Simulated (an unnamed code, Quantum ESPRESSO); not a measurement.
# 1T-NiSe2, layer by layer, part 2 of 9

Aim: screening, gap and ionisation potential of 1T-NiSe2 against the number of layers.

Quantum ESPRESSO 7.5; plane-wave DFT, PBEsol, GBRV ultrasoft pseudopotentials; geometry by the unnamed code with PAW datasets.

So far: The starting structure; Relaxation with the unnamed code, 1 layer.

### Step 3. SCF with pw.x, 1 layer: no field

The zero-field run is the reference. tefield and dipfield are on already, so that all runs share k-points and boundary.

Level of this step: plane-wave DFT, PBEsol, GBRV ultrasoft pseudopotentials (Quantum ESPRESSO 7.5).

Contents of n1.f0.in:

```
&control
  prefix = 'n1.f0'
  outdir = './out'
  pseudo_dir = './pseudo'
  calculation = 'scf'
  tprnfor = .true.
  tefield = .true.
  dipfield = .true.
/
&system
  ibrav = 0
  nat = 3
  ntyp = 2
  ecutwfc = 40
  ecutrho = 200
  occupations = 'smearing'
  smearing = 'fd'
  degauss = 0.004
  edir = 3
  emaxpos = 0.97
  eopreg = 0.04
  eamp = 0.0
  nbnd = 19
/
&electrons
  conv_thr = 1e-09
  mixing_beta = 0.4
  electron_maxstep = 120
  mixing_mode = 'plain'
/
ATOMIC_SPECIES
  Se  78.9710  se_pbesol_v1.uspp.F.UPF
  Ni  58.6934  ni_pbesol_v1.4.uspp.F.UPF
CELL_PARAMETERS angstrom
  3.53627978094066 -0.00000000000000 -0.00000000000000
  -1.76813989047033 3.06250812518388 -0.00000000000000
  -0.00000000000000 -0.00000000000000 19.24148403220000
ATOMIC_POSITIONS crystal
  Se  0.666666666667 0.333333333333 0.435450465745
  Ni  0.000000000000 0.000000000000 0.500000007621
  Se  0.333333333333 0.666666666667 0.564549526633
K_POINTS automatic
  12 12 1 0 0 0
```

Command:

```bash
OMP_NUM_THREADS=1 mpirun -n 4 pw.x -nk 4 -in n1.f0.in > n1.f0.out
```

The log of the run:

```text
Program PWSCF v.7.5 starts
[citation notice left out]

     Parallel version (MPI & OpenMP), running on       4 processor cores
     Number of MPI processes:                 4
     Threads/MPI process:                     1

     MPI processes distributed on     1 nodes
[...]
Current dimensions of program PWSCF are:
     Max number of different atomic species (ntypx) = 10
     Max number of k-points (npk) =  40000
     Max angular momentum in pseudopotentials (lmaxx) =  4
     Presently no symmetry can be used with electric field

     K-points division:     npool     =       4
     Subspace diagonalization in iterative solution of the eigenvalue problem:
     a serial algorithm will be used

     G-vector sticks info
     --------------------
     sticks:   dense  smooth     PW     G-vecs:    dense   smooth      PW
     Sum         613     499    163                67003    48273    9139

     Using Slab Decomposition

     bravais-lattice index     =            0
     lattice parameter (alat)  =       6.6826  a.u.
     unit-cell volume          =    1406.2387 (a.u.)^3
     number of atoms/cell      =            3
     number of atomic types    =            2
     number of electrons       =        30.00
     number of Kohn-Sham states=           19
     kinetic-energy cutoff     =      40.0000  Ry
     charge density cutoff     =     200.0000  Ry
     scf convergence threshold =      1.0E-09
     mixing beta               =       0.4000
     number of iterations used =            8  plain     mixing
     Exchange-correlation= SLA  PW   PSX  PSC
                           (   1   4  10   8   0   0   0)

     celldm(1)=   6.682600  celldm(2)=   0.000000  celldm(3)=   0.000000
     celldm(4)=   0.000000  celldm(5)=   0.000000  celldm(6)=   0.000000

     crystal axes: (cart. coord. in units of alat)
               a(1) = (   1.000000  -0.000000  -0.000000 )
               a(2) = (  -0.500000   0.866025  -0.000000 )
               a(3) = (  -0.000000  -0.000000   5.441166 )

     reciprocal axes: (cart. coord. in units 2 pi/alat)
               b(1) = (  1.000000  0.577350  0.000000 )
               b(2) = (  0.000000  1.154701  0.000000 )
               b(3) = (  0.000000  0.000000  0.183784 )

     PseudoPot. # 1 for Se read from file:
     ./pseudo/se_pbesol_v1.uspp.F.UPF
     Pseudo is Ultrasoft + core correction, Zval =  6.0
     Generated by new atomic code, or converted to UPF format
     Using radial grid of  877 points,  6 beta functions with:
                l(1) =   0
                l(2) =   0
                l(3) =   1
                l(4) =   1
                l(5) =   2
                l(6) =   2
     Q(r) pseudized with  8 coefficients,  rinner =    1.300   1.300   1.300
                                                       1.300   1.300

     PseudoPot. # 2 for Ni read from file:
     ./pseudo/ni_pbesol_v1.4.uspp.F.UPF
     Pseudo is Ultrasoft + core correction, Zval = 18.0
     Generated by new atomic code, or converted to UPF format
     Using radial grid of  865 points,  6 beta functions with:
                l(1) =   0
                l(2) =   0
                l(3) =   1
                l(4) =   1
                l(5) =   2
                l(6) =   2
     Q(r) pseudized with 10 coefficients,  rinner =    0.980   0.980   0.980
                                                       0.980   0.980

     atomic species   valence    mass     pseudopotential
     Se                6.00    78.97100     Se( 1.00)
     Ni               18.00    58.69340     Ni( 1.00)

     No symmetry found

   Cartesian axes

     site n.     atom                  positions (alat units)
         1        Se     tau(   1) = (   0.5000000   0.2886751   2.3693581  )
         2        Ni     tau(   2) = (   0.0000000   0.0000000   2.7205829  )
         3        Se     tau(   3) = (  -0.0000000   0.5773503   3.0718075  )

     number of k points=    74  Fermi-Dirac smearing, width (Ry)=  0.0040
                       cart. coord. in units 2pi/alat
        k(    1) = (   0.0000000   0.0000000   0.0000000), wk =   0.0138889
        k(    2) = (   0.0000000   0.0962250   0.0000000), wk =   0.0277778
        k(    3) = (   0.0000000   0.1924501   0.0000000), wk =   0.0277778
        k(    4) = (   0.0000000   0.2886751   0.0000000), wk =   0.0277778
        k(    5) = (   0.0000000   0.3849002   0.0000000), wk =   0.0277778
        k(    6) = (   0.0000000   0.4811252   0.0000000), wk =   0.0277778
        k(    7) = (   0.0000000  -0.5773503   0.0000000), wk =   0.0138889
        k(    8) = (   0.0833333   0.0481125   0.0000000), wk =   0.0277778
        k(    9) = (   0.0833333   0.1443376   0.0000000), wk =   0.0277778
        k(   10) = (   0.0833333   0.2405626   0.0000000), wk =   0.0277778
[...]
k(   74) = (  -0.5000000  -0.8660254   0.0000000), wk =   0.0138889

     Dense  grid:    67003 G-vectors     FFT dimensions: (  32,  32, 180)

     Smooth grid:    48273 G-vectors     FFT dimensions: (  27,  27, 150)

     Check: negative core charge=   -0.000003

     Initial potential from superposition of free atoms

     starting charge      27.9999, renormalised to      30.0000

     negative rho (up, down):  1.067E-03 0.000E+00

     Adding external electric field

     Computed dipole along edir(3) :
        Dipole               -0.0000 Ry au,         -0.0000 Debye
        Dipole field         -0.0000 Ry au,

        Potential amp.        0.0000 Ry
        Total length         34.9067 bohr

     Starting wfcs are   21 randomized atomic wfcs

     Self-consistent Calculation

     iteration #  1     ecut=    40.00 Ry     beta= 0.40
     Davidson diagonalization with overlap
     ethr =  1.00E-02,  avg # of iterations =  8.8

     Adding external electric field

     Computed dipole along edir(3) :
        Dipole                0.0091 Ry au,          0.0231 Debye
        Dipole field          0.0001 Ry au,

        Potential amp.       -0.0057 Ry
        Total length         34.9067 bohr

     total energy              =    -405.67821576 Ry
     estimated scf accuracy    <      48.25269532 Ry

     iteration #  2     ecut=    40.00 Ry     beta= 0.40
[...]
Dipole               -0.0006 Ry au,         -0.0016 Debye
[...]
total energy              =    -429.74680419 Ry
     estimated scf accuracy    <       0.04356167 Ry

     iteration # 12     ecut=    40.00 Ry     beta= 0.40
[...]
negative rho (up, down):  1.596E-03 0.000E+00

[...]
Dipole               -0.0009 Ry au,         -0.0023 Debye
[...]
total energy              =    -429.75100767 Ry
     estimated scf accuracy    <       0.03704694 Ry

     iteration # 13     ecut=    40.00 Ry     beta= 0.40
[...]
negative rho (up, down):  1.310E-03 0.000E+00

[...]
Dipole               -0.0025 Ry au,         -0.0063 Debye
[...]
total energy              =    -429.73757045 Ry
     estimated scf accuracy    <       0.09313408 Ry

     iteration # 14     ecut=    40.00 Ry     beta= 0.40
[...]
negative rho (up, down):  1.224E-03 0.000E+00

[...]
Dipole               -0.0006 Ry au,         -0.0016 Debye
[...]
total energy              =    -429.74211123 Ry
     estimated scf accuracy    <       0.00407789 Ry

     iteration # 15     ecut=    40.00 Ry     beta= 0.40
[...]
negative rho (up, down):  1.201E-03 0.000E+00

[...]
Dipole               -0.0001 Ry au,         -0.0003 Debye
[...]
total energy              =    -429.74229554 Ry
     estimated scf accuracy    <       0.00049124 Ry

     iteration # 16     ecut=    40.00 Ry     beta= 0.40
[...]
negative rho (up, down):  1.197E-03 0.000E+00

[...]
Dipole               -0.0000 Ry au,         -0.0000 Debye
[...]
total energy              =    -429.74232466 Ry
     estimated scf accuracy    <       0.00004819 Ry

     iteration # 17     ecut=    40.00 Ry     beta= 0.40
[...]
negative rho (up, down):  1.178E-03 0.000E+00

[...]
Dipole               -0.0000 Ry au,         -0.0000 Debye
[...]
total energy              =    -429.74233390 Ry
     estimated scf accuracy    <       0.00000036 Ry

     iteration # 18     ecut=    40.00 Ry     beta= 0.40
[...]
negative rho (up, down):  1.170E-03 0.000E+00

[...]
Dipole                0.0001 Ry au,          0.0002 Debye
[...]
total energy              =    -429.74233645 Ry
     estimated scf accuracy    <       0.00000025 Ry

     iteration # 19     ecut=    40.00 Ry     beta= 0.40
[...]
negative rho (up, down):  1.168E-03 0.000E+00

[...]
Dipole               -0.0000 Ry au,         -0.0001 Debye
[...]
total energy              =    -429.74233654 Ry
     estimated scf accuracy    <       0.00000006 Ry

     iteration # 20     ecut=    40.00 Ry     beta= 0.40
[...]
negative rho (up, down):  1.167E-03 0.000E+00

[...]
Dipole               -0.0000 Ry au,         -0.0000 Debye
[...]
total energy              =    -429.74233656 Ry
     estimated scf accuracy    <          6.7E-09 Ry

     iteration # 21     ecut=    40.00 Ry     beta= 0.40
[...]
negative rho (up, down):  1.166E-03 0.000E+00

[...]
Dipole                0.0000 Ry au,          0.0000 Debye
[...]
total energy              =    -429.74233656 Ry
     estimated scf accuracy    <          1.4E-09 Ry

     iteration # 22     ecut=    40.00 Ry     beta= 0.40
[...]
negative rho (up, down):  1.164E-03 0.000E+00

[...]
Dipole                0.0000 Ry au,          0.0000 Debye
[...]
End of self-consistent calculation

          k = 0.0000 0.0000 0.0000 (  6025 PWs)   bands (ev):

  -105.0016 -65.5512 -65.5512 -65.5098 -16.1454 -14.1931  -6.3485  -5.3910
    -5.3910  -3.7568  -3.7568  -2.9128  -2.1918  -1.2942  -1.2942   0.2597
     0.2597   2.9280   3.3384

          k = 0.0000 0.0962 0.0000 (  6041 PWs)   bands (ev):

  -105.0015 -65.5513 -65.5512 -65.5098 -16.0670 -14.1611  -6.2765  -5.4966
    -5.3650  -3.8335  -3.7987  -3.0020  -2.0659  -1.6725  -1.4131  -0.1384
     0.2223   3.0774   3.4522

          k = 0.0000 0.1925 0.0000 (  6019 PWs)   bands (ev):

  -105.0015 -65.5517 -65.5513 -65.5097 -15.8385 -14.0756  -6.0797  -5.7591
    -5.2924  -4.1990  -3.8999  -3.2577  -2.2883  -1.7480  -1.7455  -0.9123
     0.1565   3.4366   3.7315

          k = 0.0000 0.2887 0.0000 (  5990 PWs)   bands (ev):

  -105.0015 -65.5523 -65.5514 -65.5096 -15.4831 -13.9684  -6.1466  -5.8401
    -5.1932  -4.8707  -3.9984  -3.4362  -2.6899  -2.2105  -1.9913  -1.0606
     0.1116   3.7892   4.1314

          k = 0.0000 0.3849 0.0000 (  6004 PWs)   bands (ev):

  -105.0014 -65.5529 -65.5515 -65.5095 -15.0466 -13.8941  -6.7123  -5.9153
    -5.1050  -5.0003  -4.0132  -3.5134  -3.1596  -2.7113  -2.4929  -0.7098
     0.0890   3.4270   4.5578

          k = 0.0000 0.4811 0.0000 (  6008 PWs)   bands (ev):

  -105.0014 -65.5533 -65.5517 -65.5095 -14.6112 -13.9163  -7.2961  -6.0503
    -5.0603  -4.7971  -3.8828  -3.5448  -3.4451  -3.1770  -2.8938  -0.4609
     0.0791   3.1238   4.7870

[...]
the Fermi energy is    -1.2348 ev

!    total energy              =    -429.74233657 Ry
     estimated scf accuracy    <          1.1E-10 Ry
     smearing contrib. (-TS)   =      -0.00030511 Ry
     internal energy E=F+TS    =    -429.74203146 Ry

     The total energy is F=E-TS. E is the sum of the following terms:
     one-electron contribution =   -1516.53932647 Ry
     hartree contribution      =     759.52862453 Ry
     xc contribution           =     -93.88978905 Ry
     ewald contribution        =     421.15845953 Ry
     electric field correction =       0.00000000 Ry

     convergence has been achieved in  22 iterations

     negative rho (up, down):  1.164E-03 0.000E+00

     Forces acting on atoms (cartesian axes, Ry/au):

     atom    1 type  1   force =     0.00000008   -0.00000003    0.01583865
     atom    2 type  2   force =    -0.00000016    0.00000007    0.00000124
     atom    3 type  1   force =     0.00000008   -0.00000004   -0.01583989

     Total force =     0.022400     Total SCF correction =     0.000020

[...]
=------------------------------------------------------------------------------=
   JOB DONE.
=------------------------------------------------------------------------------=
[key lines of the parts left out:]
Dipole field          0.0000 Ry au,
```

Numbers from this step:

- free energy: -5846.9424 eV
- energy at zero smearing: -5846.9403 eV
- Fermi energy: -1.235 eV
- dipole along the normal: 0 e·Å
- valence top, on the run's zero: -1.294 eV
- conduction bottom, on the run's zero: -1.080 eV
- gap by band count: 0.2139 eV

The run needed 22 iterations to bring the estimated error under 1e-09 Ry; the largest force on any atom, held or free, is 0.41 eV/Å.

### Step 4. Potential by pp.x, 1 layer

The vacuum level is read from the electrostatic potential (plot_num = 11), averaged over planes.

Contents of n1.f0.pot.in:

```
&inputpp
  prefix = 'n1.f0'
  outdir = './out'
  filplot = 'n1.f0.pot.dat'
  plot_num = 11
/
```

Command:

```bash
OMP_NUM_THREADS=1 mpirun -n 4 pp.x -in n1.f0.pot.in > n1.f0.pot.out
```

The log of the run:

```text
[banner, memory and clock lines left out]
Program POST-PROC v.7.5 starts

          URL

     ./out/n1.f0.save/

     IMPORTANT: XC functional enforced from input :
     Exchange-correlation= PBESOL
                           (   1   4  10   8   0   0   0)
     Any further DFT definition will be discarded
     Please, verify this is what you really want

     Check: negative core charge=   -0.000003

     negative rho (up, down):  1.164E-03 0.000E+00

     Adding external electric field

     Computed dipole along edir(3) :
        Dipole                0.0000 Ry au,          0.0000 Debye
        Dipole field          0.0000 Ry au,

        Potential amp.       -0.0000 Ry
        Total length         34.9067 bohr

     Calling punch_plot, plot_num =  11

     Adding external electric field

     Computed dipole along edir(3) :
        Dipole                0.0000 Ry au,          0.0000 Debye
        Dipole field          0.0000 Ry au,

        Potential amp.       -0.0000 Ry
        Total length         34.9067 bohr

     Writing data to file  n1.f0.pot.dat
     Message from routine chdens:
     namelist plot not found or invalid, exiting
```

Numbers from this step:

```
slope of the potential above                                          : 8.33e-5 eV/Å
upper vacuum line continued to the top atoms, over the valence top    : 5.070 eV
slope of the potential below                                          : -7.78e-5 eV/Å
lower vacuum line continued to the bottom atoms, over the valence top : 5.070 eV
vacuum level at the upper face over the valence top of the mesh       : 5.070 eV
vacuum level at the lower face over the valence top of the mesh       : 5.070 eV
```

Electrostatic potential energy of an electron, with the sawtooth; zero at the highest filled level of the SCF mesh. Potential energy, planar mean against z:

| z (Å) | potential energy, planar mean (eV) |
| --- | --- |
| 0.0 | 5.07 |
| 0.5 | 5.07 |
| 1.0 | 5.07 |
| 1.5 | 5.07 |
| 2.0 | 5.07 |
| 2.5 | 5.07 |
| 3.0 | 5.07 |
| 3.5 | 5.07 |
| 4.0 | 5.07 |
| 4.5 | 5.07 |
| 5.0 | 5.07 |
| 5.5 | 5.06 |
| 6.0 | 5.02 |
| 6.5 | 4.87 |
| 7.0 | 4.23 |
| 7.5 | 1.51 |
| 8.0 | -8.36 |
| 8.5 | -13.7 |
| 9.0 | -7.26 |
| 9.5 | -11.7 |
| 10.0 | -8.54 |
| 10.5 | -10.6 |
| 11.0 | -13.1 |
| 11.5 | -2.17 |
| 12.0 | 3.39 |
| 12.5 | 4.68 |
| 13.0 | 4.97 |
| 13.5 | 5.05 |
| 14.0 | 5.06 |
| 14.5 | 5.07 |
| 15.0 | 5.07 |
| 15.5 | 5.07 |
| 16.0 | 5.07 |
| 16.5 | 5.07 |
| 17.0 | 5.07 |
| 17.5 | 5.07 |
| 18.0 | 5.07 |
| 18.5 | 5.07 |
| 19.0 | 5.07 |

### Step 5. SCF with pw.x, 1 layer: field 0.1 V/Å

eamp is the field in Hartree atomic units (1 a.u. = 51.42 V/Å). With dipfield on, it is the field in the vacuum beside an isolated sheet. The run starts from the density of the one before.

n1.f1.in is the input of step 3 with these lines changed:

```diff
@@ -1,3 +1,3 @@
 &control
-  prefix = 'n1.f0'
+  prefix = 'n1.f1'
   outdir = './out'
@@ -21,3 +21,3 @@
   eopreg = 0.04
-  eamp = 0.0
+  eamp = 0.00194469
   nbnd = 19
@@ -29,2 +29,3 @@
   mixing_mode = 'plain'
+  startingpot = 'file'
 /
```

Command:

```bash
cp -r out/n1.f0.save out/n1.f1.save
OMP_NUM_THREADS=1 mpirun -n 4 pw.x -nk 4 -in n1.f1.in > n1.f1.out
```

The log of the run:

```text
[banner, memory and clock lines left out]
Program PWSCF v.7.5 starts
[...]
number of electrons       =        30.00
     number of Kohn-Sham states=           19
     kinetic-energy cutoff     =      40.0000  Ry
     charge density cutoff     =     200.0000  Ry
[...]
number of k points=    74  Fermi-Dirac smearing, width (Ry)=  0.0040
[...]
Dense  grid:    67003 G-vectors     FFT dimensions: (  32,  32, 180)
[...]
The initial density is read from file :
[...]
negative rho (up, down):  1.164E-03 0.000E+00
[...]
Starting wfcs are   21 randomized atomic wfcs
[...]
negative rho (up, down):  1.161E-03 0.000E+00
[...]
estimated scf accuracy    <       0.01506668 Ry
[...]
negative rho (up, down):  1.150E-03 0.000E+00
[...]
estimated scf accuracy    <       0.30581793 Ry
[...]
negative rho (up, down):  1.157E-03 0.000E+00
[...]
estimated scf accuracy    <       0.00111743 Ry
[...]
negative rho (up, down):  1.160E-03 0.000E+00
[...]
estimated scf accuracy    <       0.00002857 Ry
[...]
negative rho (up, down):  1.161E-03 0.000E+00
[...]
estimated scf accuracy    <       0.00000083 Ry
[...]
negative rho (up, down):  1.162E-03 0.000E+00
[...]
estimated scf accuracy    <       0.00000009 Ry
[...]
negative rho (up, down):  1.163E-03 0.000E+00
[...]
estimated scf accuracy    <       0.00000002 Ry
[...]
negative rho (up, down):  1.163E-03 0.000E+00
[...]
estimated scf accuracy    <          6.5E-09 Ry
[...]
negative rho (up, down):  1.164E-03 0.000E+00
[...]
Computed dipole along edir(3) :
        Dipole                0.0555 Ry au,          0.1410 Debye
        Dipole field          0.0005 Ry au,
        E field amplitude [Ha a.u.]:  1.9447E-03
        Potential amp.        0.1012 Ry
        Total length         34.9067 bohr
[...]
the Fermi energy is    -1.2211 ev
!    total energy              =    -429.74244443 Ry
     estimated scf accuracy    <          6.8E-10 Ry
     smearing contrib. (-TS)   =      -0.00030516 Ry
     internal energy E=F+TS    =    -429.74213927 Ry
[...]
one-electron contribution =   -1516.53885615 Ry
     hartree contribution      =     759.52825568 Ry
     xc contribution           =     -93.88981011 Ry
     ewald contribution        =     421.15845953 Ry
     electric field correction =      -0.00018823 Ry
     convergence has been achieved in   9 iterations
     negative rho (up, down):  1.164E-03 0.000E+00
[...]
Total force =     0.022388     Total SCF correction =     0.000004
[...]
```

Read from the output:

```
free energy                          : -5846.9438 eV
energy at zero smearing              : -5846.9417 eV
Fermi energy                         : -1.221 eV
dipole along the normal              : 0.02936 e·Å
valence top, on the run's zero       : -1.280 eV
conduction bottom, on the run's zero : -1.067 eV
gap by band count                    : 0.2138 eV
```

### Step 6. Electrostatic potential, 1 layer

Contents of n1.f1.pot.in:

```
&inputpp
  prefix = 'n1.f1'
  outdir = './out'
  filplot = 'n1.f1.pot.dat'
  plot_num = 11
/
```

Command:

```bash
OMP_NUM_THREADS=1 mpirun -n 4 pp.x -in n1.f1.pot.in > n1.f1.pot.out
```

Read from the output:

* slope of the potential above: 0.1001 eV/Å
* upper vacuum line continued to the top atoms, over the valence top: 4.950 eV
* slope of the potential below: 0.09991 eV/Å
* lower vacuum line continued to the bottom atoms, over the valence top: 5.192 eV

The slope in the vacuum is 0.100 eV/Å for an applied 0.10 V/Å, as it should be.

(Part 2 of 9 ends here.)

[Logs are printed without paths, hosts, clocks, repeated set-up lines and the standing remarks that a program may print on its own settings, such as how far it seeks lower states.]

[Hosts, paths, dates, database ids (printed as entryN), source tags and the programs' standing remarks are cut or masked in the printed files.]

[Maps of the electrostatic potential energy from the unnamed code leave out the sawtooth potential of an applied field or a dipole correction, so their vacuum need not be flat; planar profiles and work functions include it.]
